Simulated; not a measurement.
# Scatterers in a linear Co chain

Which defect blocks the current most, and in which spin?

Calculated with an electronic-structure code; DFT RPBE, plane waves, PAW; relaxation of a chain's period, in the first sound run; inputs show where later runs differ.

## (1) Starting point

The cell holds 1 atom: 1 Co. Its edges and angles: a = 7.500 Å, b = 7.500 Å, c = 2.344 Å, α = 90.0°, β = 90.0°, γ = 90.0°. Vacuum lies along a and b. The structure's axis is c.

## (2) Relaxing the period

Band widths follow the bond lengths, so the chain is relaxed first. The atoms and the third cell vector are free; the box across stays fixed as vacuum. Moments are seeded so that a magnetic state can form if it lies lower. A Fermi-Dirac smearing is set since the result may be a metal. The pressure printed is a third of the stress's trace over the whole box, vacuum included; only the stress along the axis is relaxed.

input.yaml

```yaml
crystal:
  lattice:
    - [7.5, 0.0, 0.0]
    - [0.0, 7.5, 0.0]
    - [0.0, 0.0, 2.3436]
  atoms:
    - { symbol: Co, position: [0.5, 0.5, 0.0], spin: 2.0 }
magnetization:
  spin_polarized: true
kpoints:
  mp_grid: { grid: [1, 1, 35] }
scf:
  occupations: { method: fermi_dirac, width: 0.05 }
hamiltonian:
  xc: rpbe
relax:
  cell: { fix: [a, b, alpha, beta, gamma] }
  max_steps: 60
```

Run with:

```sh
dft run input.yaml --threads 4 --pin off --max-ram 8192MiB --backend cpu --events-out ev --progress --plain --runs-dir out
```

Numbers of over 12 decimals in the logs are rounded to 6 here.

Log:

```text
Engine: dft, x86_64-unknown-linux-gnu
Pseudopotentials: kind: paw
Pseudopotential: Co, paw, valence charge 17, recommended cutoff 420 eV (normal), Co.paw
Functional definition: RPBE
  parameter kappa = 0.804
  parameter beta = 0.066725
  exchange = rpbe_x(kappa = kappa, mu = beta*pi^2/3)
  correlation = pbe_c(beta = beta)
Crystal: 1 atoms, lattice volume = 131.827 Å³
Basis set: ecut = 420 eV, 2551 PW (Γ), exchange–correlation on 108×108×32 points (8 copies of the dense FFT grid, shifted against one another)
Bands: 14, of which v1, the nominal top of the filled ones, is band 9 counted from 1 (8 counted from 0)
Symmetry: 16 space group operations
Space group: P4/mmm (ITA 123), of the structure as read, at distance tolerance 5.1e-5 Å
Magnetic group: BNS 123.339 (UNI 999), of the structure as read, at distance tolerance 5.1e-5 Å
k-points: 18 of 35
Non-local potential: Co, projectors of the file, l = 0: 3, l = 1: 2, l = 2: 3, l = 3: 1
PAW form: soft (Blöchl's): semilocal exchange-correlation on the pseudo side does not see the compensation charge
PAW frozen core: Co, regenerated for the run's functional, and the local potential with it (the file was generated under x = pbe(κ = 0.804, μ = 0.219515), c = pbe(β = 0.066725))
PAW one-centre angular grid: Co, 590 points (default); XC on 64 Gauss nodes
Initial density: superposition of atomic densities (neutral atoms: chi_scale 0, normalization atom)
Starting moments: Σ|m| = 2 μB on 1 of 1 site
Initial wavefunctions: pseudopotential atomic-orbital guess
Functional: x = rpbe, c = pbe(β = 0.066725)
SCF iter   1: F=—  HF=-5127.176648 eV  |F-HF|=—  |Δ(HF+E_count)|=         —  Δρ=3.34e-2 (↑3.34e-2 ↓8.34e-3)  dr2=1.42e0  dr2_m=3.86e-1  M=2.318 μB ∫|m|=2.325 μB  β_m=0.30  ethr=3.10e-3  ⟨swp⟩=5.2  Hψ=2918  notcnv=0
Mixer restart at iter 1: flushing history
preconditioner: auto → LDOS  [metal: Δε(μ)=0.032 eV  Ē_g=6.140 eV  σ=0.050 eV  W_gap=0.16  n_scr=20 (ndim 8)  ℏωp=9.7 eV  f_vac=0.695  D(μ)=4.26/eV (n_scr^D=24)]
spin=Collinear: LDOS preconditioning applied to the charge; magnetization (m = ρ↑ − ρ↓) channel mixes plain (no charge-response kernel on spin).
SCF iter   2: F=—  HF=-5127.575009 eV  |F-HF|=—  |Δ(HF+E_count)|=   3.98e-1  Δρ=1.87e-2 (↑1.87e-2 ↓9.69e-3)  dr2=3.86e-1  dr2_m=2.15e-1  M=2.330 μB ∫|m|=2.345 μB  β_m=0.52  ethr=3.10e-3  ⟨swp⟩=2.3  Hψ=1145  notcnv=0  defer=7
SCF iter   3: F=—  HF=-5128.044018 eV  |F-HF|=—  |Δ(HF+E_count)|=   4.69e-1  Δρ=3.67e-3 (↑3.67e-3 ↓2.92e-3)  dr2=1.99e-2  dr2_m=1.02e-2  M=2.313 μB ∫|m|=2.348 μB  β_m=0.60  ethr=2.27e-3  ⟨swp⟩=3.0  Hψ=959  notcnv=0  defer=7
SCF iter   4: F=—  HF=-5128.496439 eV  |F-HF|=—  |Δ(HF+E_count)|=         —  Δρ=2.06e-2 (↑1.66e-3 ↓2.06e-2)  dr2=8.11e-2  dr2_m=1.31e-1  M=2.312 μB ∫|m|=2.342 μB  β_m=1.00  ethr=1.17e-4  ⟨swp⟩=2.7  Hψ=1075  notcnv=0  defer=7
Mixer restart at iter 4: flushing history
SCF iter   5: F=—  HF=-5128.261926 eV  |F-HF|=—  |Δ(HF+E_count)|=   2.35e-1  Δρ=1.14e-3 (↑1.14e-3 ↓9.79e-4)  dr2=4.72e-4  dr2_m=1.15e-3  M=2.309 μB ∫|m|=2.336 μB  β_m=0.60  ethr=2.94e-4  ⟨swp⟩=2.5  Hψ=1096  notcnv=0  defer=7
SCF iter   6: F=—  HF=-5128.262719 eV  |F-HF|=—  |Δ(HF+E_count)|=   7.93e-4  Δρ=6.05e-4 (↑5.59e-4 ↓6.05e-4)  dr2=1.28e-4  dr2_m=3.51e-4  M=2.309 μB ∫|m|=2.334 μB  β_m=0.80  ethr=2.78e-6  ⟨swp⟩=2.2  Hψ=1123  notcnv=0  defer=8
SCF iter   7: F=—  HF=-5128.263206 eV  |F-HF|=—  |Δ(HF+E_count)|=   4.86e-4  Δρ=2.06e-4 (↑2.06e-4 ↓1.83e-4)  dr2=9.98e-5  dr2_m=1.12e-6  M=2.310 μB ∫|m|=2.335 μB  β_m=0.69  ethr=7.55e-7  ⟨swp⟩=2.0  Hψ=1000  notcnv=0  defer=8
SCF iter   8: F=—  HF=-5128.263172 eV  |F-HF|=—  |Δ(HF+E_count)|=   3.40e-5  Δρ=5.94e-5 (↑3.12e-5 ↓5.94e-5)  dr2=2.18e-6  dr2_m=1.08e-6  M=2.309 μB ∫|m|=2.334 μB  β_m=0.81  ethr=5.87e-7  ⟨swp⟩=2.2  Hψ=870  notcnv=0  defer=8
SCF iter   9: F=—  HF=-5128.263174 eV  |F-HF|=—  |Δ(HF+E_count)|=   1.89e-6  Δρ=8.79e-6 (↑5.64e-6 ↓8.79e-6)  dr2=5.74e-8  dr2_m=2.25e-8  M=2.309 μB ∫|m|=2.334 μB  β_m=0.85  ethr=1.28e-8  ⟨swp⟩=2.5  Hψ=903  notcnv=0  defer=8
SCF iter  10: F=-5128.263173 eV  HF=-5128.263173 eV  |F-HF|=3.24e-8  |Δ(HF+E_count)|=   2.89e-8  Δρ=2.03e-6 (↑1.74e-6 ↓2.03e-6)  dr2=4.21e-9  dr2_m=2.00e-9  M=2.309 μB ∫|m|=2.334 μB  ethr=3.38e-10  ⟨swp⟩=2.3  Hψ=1863  notcnv=0
SCF 1 converged in 10 iterations: F = -5128.263173 eV  dr2 = 4.21e-9
  greatest PAW one-centre occupation: 1.003 electrons in one spin orbital (limit 2), on the Co atom at site 0 (counted from 0), in its partial waves of l = 1
relax step   1: F+E_penalty+E_count = -5128.26317346 eV  Δ(F+E_penalty+E_count) = +0.000e0 eV  max|allowed force component| = 0.000e0 eV/Å  Δτ_max = 0.0000 Å  P = -0.551 GPa  Ω = 131.827 Å³  fix = [a, b, alpha, beta, gamma]  reactions: a -0.165, b -0.165 GPa  (10 SCF iters, dr2 threshold 1.00e-7 eV, accepted)
Crystal: 1 atoms, lattice volume = 130.200 Å³
Basis set: ecut = 420 eV, 2527 PW (Γ), exchange–correlation on 108×108×32 points (8 copies of the dense FFT grid, shifted against one another)
Initial density: handed on by an earlier stage of this run
Starting moments: Σ|m| = 2 μB on 1 of 1 site; this step starts from the density that it was given
Initial wavefunctions: those handed on with the density
iter 1 solved again at ethr=1.71e-6 eV; its pass at ethr=3.10e-3 eV (dr2=2.91e-4 eV) is discarded
SCF iter   1: F=—  HF=-5128.274500 eV  |F-HF|=—  |Δ(HF+E_count)|=         —  Δρ=4.97e-4 (↑2.72e-4 ↓4.97e-4)  dr2=3.55e-4  dr2_m=5.21e-5  M=2.309 μB ∫|m|=2.332 μB  β_m=0.65  ethr=1.71e-6  ⟨swp⟩=2.2  Hψ=3404  notcnv=0
preconditioner: auto → LDOS  [metal: Δε(μ)=0.059 eV  Ē_g=6.114 eV  σ=0.050 eV  W_gap=0.27  n_scr=8 (ndim 8)  ℏωp=9.8 eV  f_vac=0.719  D(μ)=1.18/eV (n_scr^D=8)]
spin=Collinear: LDOS preconditioning applied to the charge; magnetization (m = ρ↑ − ρ↓) channel mixes plain (no charge-response kernel on spin).
SCF iter   2: F=—  HF=-5128.274608 eV  |F-HF|=—  |Δ(HF+E_count)|=   1.09e-4  Δρ=1.64e-4 (↑1.01e-4 ↓1.64e-4)  dr2=3.25e-5  dr2_m=7.28e-6  M=2.307 μB ∫|m|=2.329 μB  β_m=0.53  ethr=1.71e-6  ⟨swp⟩=2.0  Hψ=861  notcnv=0
SCF iter   3: F=—  HF=-5128.274683 eV  |F-HF|=—  |Δ(HF+E_count)|=   7.48e-5  Δρ=1.51e-4 (↑1.51e-4 ↓7.98e-5)  dr2=2.26e-5  dr2_m=7.30e-6  M=2.306 μB ∫|m|=2.329 μB  β_m=0.56  ethr=1.91e-7  ⟨swp⟩=2.0  Hψ=976  notcnv=0
SCF iter   4: F=—  HF=-5128.274710 eV  |F-HF|=—  |Δ(HF+E_count)|=   2.73e-5  Δρ=9.06e-5 (↑9.06e-5 ↓7.81e-5)  dr2=2.30e-6  dr2_m=6.69e-6  M=2.305 μB ∫|m|=2.328 μB  β_m=0.78  ethr=1.33e-7  ⟨swp⟩=2.1  Hψ=642  notcnv=0
[...]
preconditioner: auto → LDOS  [metal: Δε(μ)=0.091 eV  Ē_g=6.285 eV  σ=0.050 eV  W_gap=0.42  n_scr=20 (ndim 8)  ℏωp=9.9 eV  f_vac=0.718  D(μ)=1.13/eV (n_scr^D=8)]
spin=Collinear: LDOS preconditioning applied to the charge; magnetization (m = ρ↑ − ρ↓) channel mixes plain (no charge-response kernel on spin).
SCF iter   2: F=—  HF=-5128.282757 eV  |F-HF|=—  |Δ(HF+E_count)|=   3.16e-4  Δρ=5.36e-4 (↑3.52e-4 ↓5.36e-4)  dr2=6.02e-4  dr2_m=1.01e-4  M=2.287 μB ∫|m|=2.308 μB  β_m=0.65  ethr=4.91e-6  ⟨swp⟩=2.0  Hψ=571  notcnv=0
SCF iter   3: F=—  HF=-5128.283562 eV  |F-HF|=—  |Δ(HF+E_count)|=   8.05e-4  Δρ=3.12e-4 (↑3.12e-4 ↓1.83e-4)  dr2=8.64e-5  dr2_m=3.55e-5  M=2.280 μB ∫|m|=2.302 μB  β_m=0.73  ethr=3.54e-6  ⟨swp⟩=2.0  Hψ=864  notcnv=0
SCF iter   4: F=—  HF=-5128.283639 eV  |F-HF|=—  |Δ(HF+E_count)|=   7.71e-5  Δρ=1.85e-4 (↑6.01e-5 ↓1.85e-4)  dr2=2.86e-5  dr2_m=1.01e-5  M=2.274 μB ∫|m|=2.297 μB  β_m=0.85  ethr=5.08e-7  ⟨swp⟩=2.0  Hψ=957  notcnv=0
SCF iter   5: F=—  HF=-5128.283639 eV  |F-HF|=—  |Δ(HF+E_count)|=   4.21e-7  Δρ=2.67e-5 (↑1.31e-5 ↓2.67e-5)  dr2=9.08e-7  dr2_m=1.53e-7  M=2.274 μB ∫|m|=2.297 μB  β_m=0.92  ethr=1.68e-7  ⟨swp⟩=2.0  Hψ=835  notcnv=0
SCF iter   6: F=—  HF=-5128.283639 eV  |F-HF|=—  |Δ(HF+E_count)|=   2.21e-7  Δρ=2.64e-6 (↑2.64e-6 ↓2.49e-6)  dr2=7.60e-9  dr2_m=2.84e-9  M=2.274 μB ∫|m|=2.297 μB  β_m=0.96  ethr=5.34e-9  ⟨swp⟩=2.2  Hψ=915  notcnv=0
SCF iter   7: F=-5128.283639 eV  HF=-5128.283639 eV  |F-HF|=5.54e-8  |Δ(HF+E_count)|=   1.03e-8  Δρ=1.14e-6 (↑7.91e-7 ↓1.14e-6)  dr2=2.39e-9  dr2_m=2.27e-10  M=2.274 μB ∫|m|=2.297 μB  ethr=4.47e-11  ⟨swp⟩=1.8  Hψ=1682  notcnv=0
SCF 3 converged in 7 iterations: F = -5128.283639 eV  dr2 = 2.39e-9
relax step   3: F+E_penalty+E_count = -5128.28363930 eV  Δ(F+E_penalty+E_count) = -8.924e-3 eV  max|allowed force component| = 0.000e0 eV/Å  Δτ_max = 0.0000 Å  P = -0.051 GPa  Ω = 126.643 Å³  energy of the carried Pulay correction = +5.568e-4 eV  fix = [a, b, alpha, beta, gamma]  reactions: a -0.166, b -0.166 GPa  (7 SCF iters, dr2 threshold 1.00e-7 eV, accepted)
[...]
relax step   4: F+E_penalty+E_count = -5128.28386730 eV  Δ(F+E_penalty+E_count) = -2.280e-4 eV  max|allowed force component| = 0.000e0 eV/Å  Δτ_max = 0.0000 Å  P = -0.116 GPa  Ω = 127.225 Å³  energy of the carried Pulay correction = +4.932e-4 eV  fix = [a, b, alpha, beta, gamma]  reactions: a -0.166, b -0.166 GPa  (7 SCF iters, dr2 threshold 7.89e-8 eV, accepted)
Initial wavefunctions: pseudopotential atomic-orbital guess (no wavefunctions were taken with the density)
iter 1 solved again at ethr=1.67e-7 eV; its pass at ethr=3.10e-3 eV (dr2=2.84e-5 eV) is discarded
SCF iter   1: F=—  HF=-5128.283363 eV  |F-HF|=—  |Δ(HF+E_count)|=         —  Δρ=4.18e-5 (↑3.17e-5 ↓4.18e-5)  dr2=8.32e-7  dr2_m=1.58e-7  M=2.282 μB ∫|m|=2.305 μB  β_m=0.65  ethr=1.67e-7  ⟨swp⟩=3.1  Hψ=4325  notcnv=0
preconditioner: auto → LDOS  [metal: Δε(μ)=0.096 eV  Ē_g=6.254 eV  σ=0.050 eV  W_gap=0.45  n_scr=8 (ndim 8)  ℏωp=9.9 eV  f_vac=0.720  D(μ)=1.19/eV (n_scr^D=8)]
spin=Collinear: LDOS preconditioning applied to the charge; magnetization (m = ρ↑ − ρ↓) channel mixes plain (no charge-response kernel on spin).
SCF iter   2: F=—  HF=-5128.283365 eV  |F-HF|=—  |Δ(HF+E_count)|=   2.30e-6  Δρ=1.48e-5 (↑1.26e-5 ↓1.48e-5)  dr2=3.97e-7  dr2_m=1.94e-8  M=2.282 μB ∫|m|=2.305 μB  β_m=0.59  ethr=4.89e-9  ⟨swp⟩=2.5  Hψ=842  notcnv=0
SCF iter   3: F=—  HF=-5128.283365 eV  |F-HF|=—  |Δ(HF+E_count)|=   1.07e-7  Δρ=8.70e-6 (↑3.96e-6 ↓8.70e-6)  dr2=3.31e-8  dr2_m=1.13e-8  M=2.282 μB ∫|m|=2.304 μB  β_m=0.60  ethr=2.34e-9  ⟨swp⟩=2.0  Hψ=654  notcnv=0
SCF iter   4: F=—  HF=-5128.283365 eV  |F-HF|=—  |Δ(HF+E_count)|=   1.97e-7  Δρ=2.98e-6 (↑2.98e-6 ↓1.96e-6)  dr2=3.24e-9  dr2_m=6.23e-9  M=2.282 μB ∫|m|=2.304 μB  β_m=0.80  ethr=1.94e-10  ⟨swp⟩=2.1  Hψ=798  notcnv=0
SCF iter   5: F=—  HF=-5128.283365 eV  |F-HF|=—  |Δ(HF+E_count)|=   2.83e-8  Δρ=4.69e-7 (↑4.69e-7 ↓3.65e-7)  dr2=5.26e-11  dr2_m=1.81e-10  M=2.282 μB ∫|m|=2.304 μB  β_m=0.86  ethr=1.91e-11  ⟨swp⟩=2.0  Hψ=660  notcnv=0
SCF iter   6: F=—  HF=-5128.283365 eV  |F-HF|=—  |Δ(HF+E_count)|=   3.91e-9  Δρ=1.57e-7 (↑1.57e-7 ↓5.17e-8)  dr2=1.48e-11  dr2_m=1.01e-11  M=2.282 μB ∫|m|=2.304 μB  β_m=0.67  ethr=1.00e-12  ⟨swp⟩=2.3  Hψ=699  notcnv=0
SCF iter   7: F=—  HF=-5128.283365 eV  |F-HF|=—  |Δ(HF+E_count)|=  7.28e-12  Δρ=5.27e-8 (↑5.27e-8 ↓2.04e-8)  dr2=3.29e-12  dr2_m=6.09e-13  M=2.282 μB ∫|m|=2.304 μB  β_m=0.42  ethr=1.00e-12  ⟨swp⟩=1.6  Hψ=552  notcnv=0
SCF iter   8: F=-5128.283365 eV  HF=-5128.283365 eV  |F-HF|=2.36e-11  |Δ(HF+E_count)|=  5.46e-12  Δρ=2.27e-8 (↑7.89e-9 ↓2.27e-8)  dr2=3.56e-13  dr2_m=1.99e-13  M=2.282 μB ∫|m|=2.304 μB  ethr=1.00e-12  ⟨swp⟩=3.3  Hψ=1743  notcnv=0
SCF 5 converged in 8 iterations: F = -5128.283365 eV  dr2 = 3.56e-13
relax step   5: F+E_penalty+E_count = -5128.28336498 eV  Δ(F+E_penalty+E_count) = +5.023e-4 eV  max|allowed force component| = 0.000e0 eV/Å  Δτ_max = 0.0000 Å  P = -0.115 GPa  Ω = 127.225 Å³  fix = [a, b, alpha, beta, gamma]  reactions: a -0.165, b -0.165 GPa  stress off target by 1.42e-2 GPa on what of the cell is left free  SCF on the basis re-selected at this cell (its energy is not comparable with the rows above)  (8 SCF iters)
basis re-selected at this cell: Δ(F+E_penalty+E_count) = +5.023e-4 eV, ΔP = +0.001 GPa vs the last step (what re-selecting the basis moved, of the pressure what is left beyond the Pulay correction that the steps carried, after the strain that the cell walked since its last selection, with what the two solves' SCF thresholds leave and, on support functions, any second-order correction that the steps lacked; it is no measure of the basis error at this ecutwfc). This SCF's stress stands 1.42e-2 GPa from its target on what of the cell is left free (relax.cell.stress_tol is 5.00e-2 GPa) and its largest allowed force component is 0.00e0 eV/Å (relax.f_tol is 1.00e-2 eV/Å): [rest of the remark cut]
SCF converged after 8 iterations
Magnetization: 2.2816 μB (9.6408 up, 7.3592 down)
Absolute magnetization: 2.3044 μB (∫|ρ↑−ρ↓|, with the PAW one-centre terms)
Spin contamination: 0.0138 ħ² per cell (⟨S²⟩ above its minimum at these occupations)
Per-site moments (μB) at R_I (Å): [(2.097706, 0.932986)]
Free energy (F): -5128.283365 eV
Harris-Foulkes:  -5128.283365 eV  (|F-HF|=2.36e-11)
Internal energy: -5128.273539 eV  (E = F + TS)
E sigma→0 (E₀):  -5128.278452 eV
Entropy (-TS):   -0.009825 eV (-9.825 meV/atom)
Fermi energy:    -2.255510 eV
--- Per-component energies (eV) ---
  E_band       = -593.128679
  E_kinetic    = 449.874078
  E_local      = -7075.000109  (includes V_loc(G=0)·N_el)
  E_nonlocal   = 464.431581
  E_hartree    = 3134.520191
  E_xc         = -154.693494
  E_vxc        = -198.521507  (∫ρ·V_xc dr)
  E_paw        = -1528.382575  (= ΣΔE_a)
  E_vpaw       = -502.953142  (= ΣTr[D̂ρ^β])
  E_aug_tail   = 0.000096  (compensation charges beyond the density's cutoff)
  E_ewald      = -418.976988
  E_core_change = -0.046320  (= ΣΔE_core)
  E_smearing   = -0.009825  (= −TS)
  E_closure    = -0.000000  (closes the sum)
  Σ components = -5128.283365   (vs F -5128.283365, Δ=0.00e0)
--- Forces (eV/Å), atoms counted from 1 ---
  atom   1  Co    -0.00000000    -0.00000000     0.00000000
  max |Σ_I F_I| component: 5.05e-29 eV/Å
--- Stress (GPa, compression-positive) ---
       -0.164864       0.000000       0.000000
        0.000000      -0.164864       0.000000
        0.000000       0.000000      -0.014216
  P = ⅓ Tr σ = -0.1146 GPa (-1.146 kbar)
--- Relaxed structure (4 steps of the walk, 4 accepted, 1 SCFs on fresh bases) ---
  F+E_penalty+E_count = -5128.28336498 eV   max|allowed force component| = 0.000e0 eV/Å   (the final SCF, on the basis selected at the relaxed cell)
  cell:  # Å, volume = 127.2253 Å³
    - [7.5, 0.0, 0.0]
    - [0.0, 7.5, 0.0]
    - [0.0, 0.0, 2.261783]
  atoms:
    - { symbol: Co, position: [0.5, 0.5, 0.0] }
```

Run time: 2.9 s. Hardware: 4 threads of INTEL XEON PLATINUM 8581C at 2.30GHz (Emerald Rapids), shared host; peak memory 0.46 GiB.

The steps of the relaxation:

```tsv
step	energy less that of the first step (eV)	largest force component (eV/Å)	pressure (GPa)	volume (Å³)
1	0.0000	0.0000	-0.55	131.83
2	-0.0115	0.0000	-0.41	130.20
3	-0.0205	0.0000	-0.05	126.64
4	-0.0207	0.0000	-0.12	127.23
5*	-0.0202	0.0000	-0.11	127.23
```

Relaxation steps marked * repeat the geometry before them on a plane-wave basis chosen anew for their cell, so energy and pressure can jump there.

```tsv
cell as run	before	after	change
c (Å)	2.344	2.262	-3.5 %
```

The relaxed structure:

```xyz
1
Lattice="7.5000 0.0000 0.0000 0.0000 7.5000 0.0000 0.0000 0.0000 2.2618" Properties=species:S:1:pos:R:3
Co    3.7500    3.7500    0.0000
```

This step gave:

- energy at zero smearing: -5128.2785 eV
- total moment: 2.282 μB
- absolute moment: 2.304 μB
- cell length along the wire: 2.262 Å

Site moment by atom:

```tsv
atom	site moment (μB)
Co1	2.10
```

The cell's length comes to 2.262 Å with an absolute moment of 2.30 μB a cell.

[end of part 1 of 5]

[Logs are printed without paths, hosts, clocks, repeated set-up lines and the standing remarks that a program may print on its own settings, such as how far it seeks lower states.]

[Hosts, paths, dates, database ids (printed as entryN), source tags and the programs' standing remarks are cut or masked in the printed files.]
